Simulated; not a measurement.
Records of electronic-structure calculations.

```json
{"subject": "A ladder of settings on H-capped Sn nanowire along [110] (24 atoms)", "lattice_ang": [[13.5968, 0.0, 0.0], [0.0, 12.7924, 0.0], [0.0, 0.0, 18.3537]], "atoms": [["Sn", 0.4409, 0.5003, 0.0012], ["Sn", 0.5596, 0.4994, 0.1274], ["Sn", 0.4419, 0.4986, 0.2512], ["Sn", 0.5604, 0.4992, 0.374], ["Sn", 0.4397, 0.4996, 0.4975], ["Sn", 0.5587, 0.4993, 0.6238], ["Sn", 0.4422, 0.5021, 0.7521], ["Sn", 0.5595, 0.5008, 0.8757], ["H", 0.3682, 0.3928, 0.9977], ["H", 0.3698, 0.6103, 0.9995], ["H", 0.6342, 0.6066, 0.125], ["H", 0.6343, 0.3912, 0.1287], ["H", 0.3669, 0.6072, 0.2491], ["H", 0.3661, 0.3898, 0.25], ["H", 0.6331, 0.3931, 0.3744], ["H", 0.6309, 0.6101, 0.3754], ["H", 0.3679, 0.3918, 0.5005], ["H", 0.3702, 0.6086, 0.4982], ["H", 0.6326, 0.3928, 0.6266], ["H", 0.6319, 0.6089, 0.625], ["H", 0.367, 0.6095, 0.7496], ["H", 0.3681, 0.391, 0.7513], ["H", 0.6328, 0.6112, 0.8758], ["H", 0.6328, 0.3905, 0.8742]], "method": "Kohn-Sham DFT, PBE, PAW (set soft_2), plane waves (and 4 further levels or steps)", "program": "unnamed code", "settings_of_one_run": "cutoff 420 eV, 1×1×1 k-mesh, Fermi-Dirac occupations, smearing width 0.025 eV, threads 4, repeats 1×1×1, PAW set soft 2", "cost": "9 runs, 4.6 min in all on 4 threads of Arm Neoverse V2, shared host (the runs of this entry)", "notes": "One k-point samples the zone, so gaps and level spacings can miss the band edges. The program’s warnings: xc potential rough in thin density. At 24 atoms the run with support functions high takes roughly 19 times the time of plane waves (whose run also made extra analyses, so the like-for-like ratio is larger), in 15 SCF cycles against 7. Between filled and empty levels lie 2.39 eV (at Γ alone); a semilocal functional narrows such gaps, while the missing spin–orbit coupling widens them for these heavy elements, so the errors pull opposite ways. The geometry was built by rule and isn’t relaxed at this level: its force components are 0.25 eV/Å r.m.s. Beside vacuum, support functions can miss their usual error bounds without a warning. Only the Γ point is sampled in the main run, in a cell whose periodic width is 18 Å.", "results": {"free_energy_per_atom": "-2018.3835 eV/atom", "r_m_s_force_component": "0.2461 eV/Å", "spacing_of_highest_filled_and_lowest_empty_level": "2.388 eV", "wall_time_of_the_9_dft_runs": "4.6 min"}}
```

[Logs are printed without paths, hosts, clocks, repeated set-up lines and the standing remarks that a program may print on its own settings, such as how far it seeks lower states.]

[Hosts, paths, dates, database ids (printed as entryN), source tags and the programs' standing remarks are cut or masked in the printed files.]
